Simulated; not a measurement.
## The MoSi2N4 monolayer between two gates

Aim: charge, voltage and capacitance of the MoSi2N4 monolayer in a field-effect set-up.

Program: an electronic-structure code. Level of theory: plane-wave DFT, PBE-D3(BJ), built-in PAW (set soft_1); PAW set soft_1, in the first sound run; inputs show where later runs differ. Results are calculated unless marked as measured.

## (1) Set-up

The cell holds 7 atoms: 4 N, 2 Si and 1 Mo. Cell: a = 2.920 Å, b = 2.920 Å, c = 44.762 Å, α = 90.0°, β = 90.0°, γ = 120.0°. Vacuum lies along c.

Coordinates:

```xyz
7
Lattice="2.9200 0.0000 0.0000 -1.4600 2.5288 0.0000 0.0000 0.0000 44.7618" Properties=species:S:1:pos:R:3
N     0.0000    0.0000   18.9500
Si    0.0000    1.6859   19.4194
N     0.0000    1.6859   21.1694
Mo    0.0000    0.0000   22.3809
N     0.0000    1.6859   23.5924
Si    0.0000    1.6859   25.3424
N     0.0000    0.0000   25.8118
```

## (2) Relaxing the slab

The starting cell is a guess, so the in-plane lattice and the atoms are relaxed first, with the slab cut off from its images along the normal.

input.yaml

```yaml
crystal:
  lattice:
    - [2.92, 0.0, 0.0]
    - [-1.46, 2.5287941791, 0.0]
    - [0.0, 0.0, 44.7617906189]
  atoms:
    - { symbol: "N", position: [0.0, 0.0, 0.4233521434] }
    - { symbol: Si, position: [0.3333333333, 0.6666666667, 0.4338394871] }
    - { symbol: "N", position: [0.3333333333, 0.6666666667, 0.4729353314] }
    - { symbol: Mo, position: [0.0, 0.0, 0.5] }
    - { symbol: "N", position: [0.3333333333, 0.6666666667, 0.5270646686] }
    - { symbol: Si, position: [0.3333333333, 0.6666666667, 0.5661605129] }
    - { symbol: "N", position: [0.0, 0.0, 0.5766478566] }
  periodic: [true, true, false]
kpoints:
  mp_grid: { grid: [12, 12, 1] }
hamiltonian:
  xc: pbe
  dispersion: d3bj
  pseudopotentials: { kind: paw, paw: { folder: soft_1 } }
scf:
  occupations: { method: fermi_dirac, width: 0.05 }
  convergence: { dr2_threshold: 1.0e-09 }
relax:
  f_tol: 0.004
  max_steps: 90
  cell: {}
output:
  write_potential: true
  write_density: true
  volumetric_format: npy
```

Run with:

```console
$ dft run input.yaml --threads 4 --pin off --max-ram 16384MiB --backend cpu --events-out ev --progress --plain --runs-dir out
```

Numbers of over 12 decimals in the logs are rounded to 6 here.

What it wrote:

```text
Warning: relax.cell: scf.convergence.dr2_threshold = 1e-9 eV is looser than the 2.46201478023e-10 eV advised for a relaxation that steers and ends on the stress (1e-10 eV for each atom of the cell: 7, times the square of relax.cell.stress_2d_tol = 0.05 N/m over 16.9 Å (the atoms' height at the walk's start and 5 Å past either face), 2.965e-2 GPa, over a crystal's default 0.05). What an SCF threshold leaves in a stress goes as its square root, and in the free energy as the threshold itself, and one threshold admits the most on a small cell: [figures from the program's tests cut] Set scf.convergence.dr2_threshold to 2.46201478023e-10 eV or tighter. [rest of the remark cut]
Engine: dft, aarch64-unknown-linux-gnu
Pseudopotentials: kind: paw
Pseudopotential: N, paw, valence charge 5, recommended cutoff 420 eV (normal), soft_1/N.paw
Pseudopotential: Si, paw, valence charge 4, recommended cutoff 420 eV (normal), soft_1/Si.paw
Pseudopotential: Mo, paw, valence charge 14, recommended cutoff 420 eV (normal), soft_1/Mo.paw
Functional definition: PBE
  parameter kappa = 0.804
  parameter beta = 0.066725
  exchange = pbe_x(kappa = kappa, mu = beta*pi^2/3)
  correlation = pbe_c(beta = beta)
Crystal: 7 atoms, lattice volume = 330.525 Å³
Basis set: ecut = 420 eV, 6413 PW (Γ), exchange–correlation on 40×40×600 points (8 copies of the dense FFT grid, shifted against one another)
Bands: 28, of which v1, the nominal top of the filled ones, is band 21 counted from 1 (20 counted from 0)
Symmetry: 12 space group operations
Space group: P-6m2 (ITA 187), of the structure as read, at distance tolerance 6.9e-5 Å
k-points: 19 of 144 (time reversal used)
Non-local potential: N, projectors of the file, l = 0: 2, l = 1: 2, l = 2: 1
Non-local potential: Si, projectors of the file, l = 0: 2, l = 1: 2, l = 2: 1
Non-local potential: Mo, projectors of the file, l = 0: 3, l = 1: 2, l = 2: 2, l = 3: 1
PAW form: soft (Blöchl's): semilocal exchange-correlation on the pseudo side does not see the compensation charge
PAW one-centre angular grid: N, 110 points (default); XC on 64 Gauss nodes
PAW one-centre angular grid: Si, 110 points (default); XC on 64 Gauss nodes
PAW one-centre angular grid: Mo, 590 points (default); XC on 64 Gauss nodes
Initial density: superposition of atomic densities (neutral atoms: chi_scale 0, normalization atom)
Initial wavefunctions: pseudopotential atomic-orbital guess
Functional: x = pbe(κ = 0.804, μ = 0.219515), c = pbe(β = 0.066725)
SCF iter   1: F=—  HF=-7781.620116 eV  |F-HF|=—  |Δ(HF+E_count)|=         —  Δρ=9.71e-2  dr2=3.63e1  ethr=3.10e-3  ⟨swp⟩=17.6  Hψ=5143  notcnv=0  defer=1
preconditioner: auto → Resta (q_TF=auto, 1.934 Å⁻¹)  ε∞=1.8  [insulator: Δε(μ)=1.999 eV  Ē_g=13.684 eV  σ=0.050 eV  W_gap=1.00  n_scr=26 (ndim 8)  ℏωp=11.9 eV  f_vac=0.758  D(μ)=0.00/eV (n_scr^D=0)  ε∞_Penn≈1.8  vacuum switching on, ρ_ref=1.4e-2 e/Å³]
SCF iter   2: F=—  HF=-7774.632220 eV  |F-HF|=—  |Δ(HF+E_count)|=    6.99e0  Δρ=6.46e-2  dr2=1.98e1  ethr=3.10e-3  ⟨swp⟩=6.5  Hψ=2231  notcnv=0  defer=26
preconditioner: auto → LDOS  [insulator: Δε(μ)=0.242 eV  Ē_g=11.172 eV  σ=0.050 eV  W_gap=0.84  n_scr=26 (ndim 8)  ℏωp=11.9 eV  f_vac=0.763  D(μ)=0.09/eV (n_scr^D=2)  ε∞_Penn≈2.1  β→1.0]
SCF iter   3: F=—  HF=-7772.508904 eV  |F-HF|=—  |Δ(HF+E_count)|=    2.12e0  Δρ=2.56e-2  dr2=3.86e0  ethr=3.10e-3  ⟨swp⟩=5.8  Hψ=1668  notcnv=0  defer=35
SCF iter   4: F=—  HF=-7771.721137 eV  |F-HF|=—  |Δ(HF+E_count)|=   7.88e-1  Δρ=7.34e-3  dr2=2.19e-1  ethr=3.10e-3  ⟨swp⟩=4.9  Hψ=1509  notcnv=0  defer=25
SCF iter   5: F=—  HF=-7771.770915 eV  |F-HF|=—  |Δ(HF+E_count)|=   4.98e-2  Δρ=5.43e-3  dr2=3.88e-1  ethr=5.22e-4  ⟨swp⟩=5.5  Hψ=1704  notcnv=0  defer=35
SCF iter   6: F=—  HF=-7771.694257 eV  |F-HF|=—  |Δ(HF+E_count)|=   7.67e-2  Δρ=1.71e-3  dr2=2.19e-2  ethr=5.22e-4  ⟨swp⟩=4.1  Hψ=1147  notcnv=0  defer=32
SCF iter   7: F=—  HF=-7771.691510 eV  |F-HF|=—  |Δ(HF+E_count)|=   2.75e-3  Δρ=4.39e-4  dr2=6.03e-4  ethr=5.20e-5  ⟨swp⟩=3.6  Hψ=1220  notcnv=0  defer=32
SCF iter   8: F=—  HF=-7771.691539 eV  |F-HF|=—  |Δ(HF+E_count)|=   2.89e-5  Δρ=1.14e-4  dr2=3.64e-5  ethr=1.44e-6  ⟨swp⟩=3.5  Hψ=1193  notcnv=0  defer=32
SCF iter   9: F=—  HF=-7771.691548 eV  |F-HF|=—  |Δ(HF+E_count)|=   9.32e-6  Δρ=4.19e-5  dr2=6.81e-6  ethr=8.67e-8  ⟨swp⟩=4.2  Hψ=1362  notcnv=0  defer=32
SCF iter  10: F=—  HF=-7771.691554 eV  |F-HF|=—  |Δ(HF+E_count)|=   5.90e-6  Δρ=6.94e-6  dr2=2.40e-7  ethr=1.62e-8  ⟨swp⟩=3.3  Hψ=1014  notcnv=0  defer=32
SCF iter  11: F=—  HF=-7771.691515 eV  |F-HF|=—  |Δ(HF+E_count)|=   3.85e-5  Δρ=1.70e-6  dr2=1.14e-8  ethr=5.71e-10  ⟨swp⟩=4.0  Hψ=1339  notcnv=0  defer=32
SCF iter  12: F=-7771.691515 eV  HF=-7771.691515 eV  |F-HF|=2.88e-9  |Δ(HF+E_count)|=   8.19e-9  Δρ=5.26e-7  dr2=5.65e-10  ethr=2.38e-12  ⟨swp⟩=11.9  Hψ=5305  notcnv=0
SCF 1 converged in 12 iterations: F = -7771.691515 eV  dr2 = 5.65e-10
  greatest PAW one-centre occupation: 0.999 electrons in one spin orbital (limit 2), on the Mo atom at site 3 (counted from 0), in its partial waves of l = 0
relax step   1: F+E_penalty+E_count = -7771.69151542 eV  Δ(F+E_penalty+E_count) = +0.000e0 eV  max|allowed force component| = 7.187e-1 eV/Å  Δτ_max = 0.0000 Å  P = -4.799 N/m  Ω = 330.525 Å³  fix = [c, alpha, beta]  reactions: c -0.000 N/m  (12 SCF iters, accepted)
Crystal: 7 atoms, lattice volume = 322.594 Å³
Basis set: ecut = 420 eV, 6293 PW (Γ), exchange–correlation on 40×40×600 points (8 copies of the dense FFT grid, shifted against one another)
Initial density: handed on by an earlier stage of this run
Initial wavefunctions: those handed on with the density
iter 1 solved again at ethr=6.21e-4 eV; its pass at ethr=3.10e-3 eV (dr2=2.61e-1 eV) is discarded
SCF iter   1: F=—  HF=-7771.844471 eV  |F-HF|=—  |Δ(HF+E_count)|=         —  Δρ=8.82e-3  dr2=2.57e-1  ethr=6.21e-4  ⟨swp⟩=2.1  Hψ=5157  notcnv=0
preconditioner: auto → Resta (q_TF=auto, 1.942 Å⁻¹)  ε∞=2.0  [insulator: Δε(μ)=2.262 eV  Ē_g=11.817 eV  σ=0.050 eV  W_gap=1.00  n_scr=26 (ndim 8)  ℏωp=12.1 eV  f_vac=0.762  D(μ)=0.00/eV (n_scr^D=0)  ε∞_Penn≈2.0  vacuum switching on, ρ_ref=1.0e-2 e/Å³]
SCF iter   2: F=—  HF=-7771.800505 eV  |F-HF|=—  |Δ(HF+E_count)|=   4.40e-2  Δρ=4.04e-3  dr2=5.99e-2  ethr=6.11e-4  ⟨swp⟩=4.9  Hψ=1097  notcnv=0  defer=3
SCF iter   3: F=—  HF=-7771.793280 eV  |F-HF|=—  |Δ(HF+E_count)|=   7.22e-3  Δρ=2.80e-3  dr2=2.76e-2  ethr=1.43e-4  ⟨swp⟩=5.1  Hψ=1488  notcnv=0  defer=32
SCF iter   4: F=—  HF=-7771.789654 eV  |F-HF|=—  |Δ(HF+E_count)|=   3.63e-3  Δρ=1.13e-3  dr2=2.86e-3  ethr=6.57e-5  ⟨swp⟩=3.6  Hψ=1030  notcnv=0  defer=32
[...]
SCF iter   7: F=—  HF=-7771.796755 eV  |F-HF|=—  |Δ(HF+E_count)|=   1.44e-7  Δρ=3.66e-6  dr2=2.13e-8  ethr=9.68e-10  ⟨swp⟩=3.2  Hψ=1073  notcnv=0
SCF iter   8: F=-7771.796755 eV  HF=-7771.796755 eV  |F-HF|=3.97e-10  |Δ(HF+E_count)|=   3.10e-8  Δρ=6.56e-7  dr2=9.69e-10  ethr=2.38e-12  ⟨swp⟩=12.0  Hψ=5490  notcnv=0
SCF 3 converged in 8 iterations: F = -7771.796755 eV  dr2 = 9.69e-10
relax step   3: F+E_penalty+E_count = -7771.79675533 eV  Δ(F+E_penalty+E_count) = -7.499e-3 eV  max|allowed force component| = 1.239e-1 eV/Å  Δτ_max = 0.0151 Å  P = -0.121 N/m  Ω = 323.063 Å³  energy of the carried Pulay correction = +2.720e-3 eV  fix = [c, alpha, beta]  reactions: c -0.000 N/m  (8 SCF iters, accepted)
[...]
relax step   4: F+E_penalty+E_count = -7771.79741955 eV  Δ(F+E_penalty+E_count) = -6.642e-4 eV  max|allowed force component| = 6.254e-2 eV/Å  Δτ_max = 0.0059 Å  P = -0.384 N/m  Ω = 323.139 Å³  energy of the carried Pulay correction = +2.692e-3 eV  fix = [c, alpha, beta]  reactions: c -0.000 N/m  (8 SCF iters, accepted)
[...]
relax step   5: F+E_penalty+E_count = -7771.79770998 eV  Δ(F+E_penalty+E_count) = -2.904e-4 eV  max|allowed force component| = 1.256e-2 eV/Å  Δτ_max = 0.0008 Å  P = +0.149 N/m  Ω = 322.744 Å³  energy of the carried Pulay correction = +2.838e-3 eV  fix = [c, alpha, beta]  reactions: c +0.000 N/m  (7 SCF iters, accepted)
[...]
relax step   6: F+E_penalty+E_count = -7771.79768061 eV  Δ(F+E_penalty+E_count) = +2.936e-5 eV  max|allowed force component| = 3.512e-4 eV/Å  Δτ_max = 0.0003 Å  P = +0.011 N/m  Ω = 322.878 Å³  energy of the carried Pulay correction = +2.788e-3 eV  fix = [c, alpha, beta]  reactions: c +0.000 N/m  (6 SCF iters, accepted)
[...]
relax step   7: F+E_penalty+E_count = -7771.79531506 eV  Δ(F+E_penalty+E_count) = +2.366e-3 eV  max|allowed force component| = 3.792e-4 eV/Å  Δτ_max = 0.0000 Å  P = -0.061 N/m  Ω = 322.878 Å³  fix = [c, alpha, beta]  reactions: c -0.000 N/m  stress off target by 6.09e-2 N/m on what of the cell is left free  SCF on the basis re-selected at this cell (its energy is not comparable with the rows above)  (5 SCF iters)
[...]
relax step   8: F+E_penalty+E_count = -7771.79533799 eV  Δ(F+E_penalty+E_count) = -2.293e-5 eV  max|allowed force component| = 9.783e-5 eV/Å  Δτ_max = 0.0002 Å  P = -0.000 N/m  Ω = 322.822 Å³  energy of the carried Pulay correction = +2.053e-5 eV  fix = [c, alpha, beta]  reactions: c -0.000 N/m  (6 SCF iters, accepted)
iter 1 solved again at ethr=1.96e-7 eV; its pass at ethr=3.10e-3 eV (dr2=8.23e-5 eV) is discarded
SCF iter   1: F=—  HF=-7771.795263 eV  |F-HF|=—  |Δ(HF+E_count)|=         —  Δρ=3.30e-6  dr2=1.71e-8  ethr=1.96e-7  ⟨swp⟩=6.8  Hψ=8156  notcnv=0
eigensolver tolerance schedule: the retry pair's looser diagonalisation over-reported the residual by 4804.67 of it (diagonalisation noise at 0.44 of the residual, at the tolerance the schedule requests for it); recorded, not acted on — ethr = c·dr2/N_el stays at c = 1.0e-1
SCF iter   2: F=—  HF=-7771.795316 eV  |F-HF|=—  |Δ(HF+E_count)|=   5.25e-5  Δρ=1.89e-6  dr2=1.31e-8  ethr=4.08e-11  ⟨swp⟩=6.6  Hψ=2338  notcnv=0
SCF iter   3: F=—  HF=-7771.795316 eV  |F-HF|=—  |Δ(HF+E_count)|=   1.96e-9  Δρ=1.17e-6  dr2=2.80e-9  ethr=3.12e-11  ⟨swp⟩=2.8  Hψ=733  notcnv=0
SCF iter   4: F=-7771.795316 eV  HF=-7771.795316 eV  |F-HF|=2.58e-10  |Δ(HF+E_count)|=  2.86e-10  Δρ=7.64e-7  dr2=9.52e-10  ethr=2.38e-12  ⟨swp⟩=18.0  Hψ=5661  notcnv=0
SCF 9 converged in 4 iterations: F = -7771.795316 eV  dr2 = 9.52e-10
relax step   9: F+E_penalty+E_count = -7771.79531555 eV  Δ(F+E_penalty+E_count) = +2.244e-5 eV  max|allowed force component| = 1.220e-4 eV/Å  Δτ_max = 0.0000 Å  P = -0.001 N/m  Ω = 322.822 Å³  fix = [c, alpha, beta]  reactions: c -0.000 N/m  stress off target by 5.90e-4 N/m on what of the cell is left free  SCF on the basis re-selected at this cell (its energy is not comparable with the rows above)  (4 SCF iters)
basis re-selected at this cell: Δ(F+E_penalty+E_count) = +2.244e-5 eV, ΔP = -0.000 N/m vs the last step (what re-selecting the basis moved, of the pressure what is left beyond the Pulay correction that the steps carried, after the strain that the cell walked since its last selection, with what the two solves' SCF thresholds leave and, on support functions, any second-order correction that the steps lacked; it is no m [...]
WARN: The output density's exchange-correlation potential varies sharply where the density is thin. Do not read a vacuum level from v_tot or v_xc, or from such a field of the output density. On a cell that repeats whose density bears no net charge and no dipole along the vacuum's axis use v_es (v_loc + v_h of the components); under efield.dipole_correction with no amplitude use v_es + v_field, which holds any externa [...]
SCF converged after 4 iterations
Free energy (F): -7771.795316 eV
Harris-Foulkes:  -7771.795316 eV  (|F-HF|=2.58e-10)
Internal energy: -7771.795316 eV  (E = F + TS)
E sigma→0 (E₀):  -7771.795316 eV
Fermi energy:    -4.521231 eV
--- Per-component energies (eV) ---
  E_band       = -815.349486
  E_kinetic    = 1037.015972
  E_local      = -191156.356867  (includes V_loc(G=0)·N_el)
  E_nonlocal   = 328.322652
  E_hartree    = 94921.321829
  E_xc         = -531.857394
  E_vxc        = -623.271545  (∫ρ·V_xc dr)
  E_paw        = -4747.219000  (= ΣΔE_a)
  E_vpaw       = -243.701764  (= ΣTr[D̂ρ^β])
  E_aug_tail   = 0.003590  (compensation charges beyond the density's cutoff)
  E_ewald      = 92378.824050
  E_disp       = -1.850146  (pairwise vdW)
  E_smearing   = -0.000000  (= −TS)
  E_closure    = 0.000000  (closes the sum)
  Σ components = -7771.795316   (vs F -7771.795316, Δ=0.00e0)
--- Forces (eV/Å), atoms counted from 1 ---
  atom   1  N     -0.00000000    -0.00000000    -0.00006798
  atom   2  Si    -0.00000000     0.00000000    -0.00007697
  atom   3  N     -0.00000000    -0.00000000     0.00012199
  atom   4  Mo     0.00000000    -0.00000000     0.00000000
  atom   5  N     -0.00000000    -0.00000000    -0.00012199
  atom   6  Si     0.00000000     0.00000000     0.00007697
  atom   7  N     -0.00000000    -0.00000000     0.00006798
  max |Σ_I F_I| component: 2.67e-16 eV/Å
--- 2D stress c σ (N/m, compression-positive) ---
       -0.000590       0.000000      -0.000000
        0.000000      -0.000590      -0.000000
       -0.000000      -0.000000      -0.000000
  P = ½ c Tr σ = -0.0006 N/m
--- Band table (eV; the first three rows and the last of 19) ---
  k-point 0: bands = [... 17 lower, -7.8429, -7.8429, -7.7803, -5.5429, -2.5620, -2.5620, -2.2628, -2.2628, ... 3 higher]
  k-point 1: bands = [... 17 lower, -8.1145, -7.9876, -7.5477, -5.6247, -2.7375, -2.5896, -2.3717, -2.0693, ... 3 higher]
  k-point 2: bands = [... 17 lower, -8.3675, -8.3417, -7.5875, -5.9996, -2.8390, -2.6457, -2.3482, -1.6001, ... 3 higher]
  k-point 18: bands = [... 17 lower, -9.5066, -7.5627, -6.8494, -5.8930, -3.5027, -2.1856, -1.3521, -0.3312, ... 3 higher]
  ° read free of the cell's end (the report's vacuum.weakly_bound_levels)
--- Relaxed structure (7 steps of the walk, 7 accepted, 2 SCFs on fresh bases) ---
  F+E_penalty+E_count = -7771.79531555 eV   max|allowed force component| = 1.220e-4 eV/Å   (the final SCF, on the basis selected at the relaxed cell)
  cell:  # Å, volume = 322.8224 Å³
    - [2.885777, 0.0, 0]
    - [-1.442889, 2.499156, 0]
    - [0, 0, 44.7617906189]
  atoms:
    - { symbol: N, position: [1.0214730988271004e-17, -5.207489882255862e-17, 0.421161] }
    - { symbol: Si, position: [0.333333, 0.666667, 0.432893] }
    - { symbol: N, position: [0.333333, 0.666667, 0.472004] }
    - { symbol: Mo, position: [1.0573552618554987e-17, -5.135725556199064e-17, 0.5] }
    - { symbol: N, position: [0.333333, 0.666667, 0.527996] }
    - { symbol: Si, position: [0.333333, 0.666667, 0.567107] }
    - { symbol: N, position: [1.0932374248839001e-17, -5.0639612301422624e-17, 0.578839] }
```

Wall time 49 s (4 threads of Arm Neoverse V1, shared host); peak memory 0.66 GiB; 3.1 min of CPU time.

Relaxation path:

```csv
step,energy less that of the first step (eV),largest force component (eV/Å),volume (Å³)
1,0.0000,0.7187,330.52
2,-0.0977,0.3404,322.59
3,-0.1052,0.1239,323.06
4,-0.1059,0.0625,323.14
5,-0.1062,0.0126,322.74
6,-0.1062,0.0004,322.88
7*,-0.1038,0.0004,322.88
8,-0.1038,0.0001,322.82
9*,-0.1038,0.0001,322.82
```

Relaxation steps marked * repeat the geometry before them on a plane-wave basis chosen anew for their cell, so energy and pressure can jump there.

The run keeps the 12 symmetry operations that it works with, so distortions that break them were not tested.

```csv
cell as run,before,after,change
a (Å),2.920,2.886,-1.2 %
b (Å),2.920,2.886,-1.2 %
```

The atoms that moved most (Å, along periodic axes as changes of fractional coordinates times the final cell, across vacuum about the mean position):

| atom | dx | dy | dz | length |
| --- | --- | --- | --- | --- |
| N1 | 0.000 | 0.000 | -0.098 | 0.098 |
| N7 | 0.000 | 0.000 | 0.098 | 0.098 |
| Si6 | 0.000 | 0.000 | 0.042 | 0.042 |
| Si2 | 0.000 | 0.000 | -0.042 | 0.042 |
| N5 | 0.000 | 0.000 | 0.042 | 0.042 |
| N3 | 0.000 | 0.000 | -0.042 | 0.042 |

Final coordinates:

```xyz
7
Lattice="2.8858 0.0000 0.0000 -1.4429 2.4992 0.0000 0.0000 0.0000 44.7618" Properties=species:S:1:pos:R:3
N     0.0000    0.0000   18.8519
Si    0.0000    1.6661   19.3770
N     0.0000    1.6661   21.1278
Mo    0.0000    0.0000   22.3809
N     0.0000    1.6661   23.6340
Si    0.0000    1.6661   25.3847
N     0.0000    0.0000   25.9099
```

This step gave:

```
gap on the k-mesh : 2.040 eV
```

The lattice constant a goes from 2.920 to 2.886 Å.

[end of part 1 of 4]

[Logs are printed without paths, hosts, clocks, repeated set-up lines and the standing remarks that a program may print on its own settings, such as how far it seeks lower states.]

[Hosts, paths, dates, database ids (printed as entryN), source tags and the programs' standing remarks are cut or masked in the printed files.]

[Maps of the electrostatic potential energy from the program leave out the sawtooth potential of an applied field or a dipole correction, so their vacuum need not be flat; planar profiles and work functions include it.]
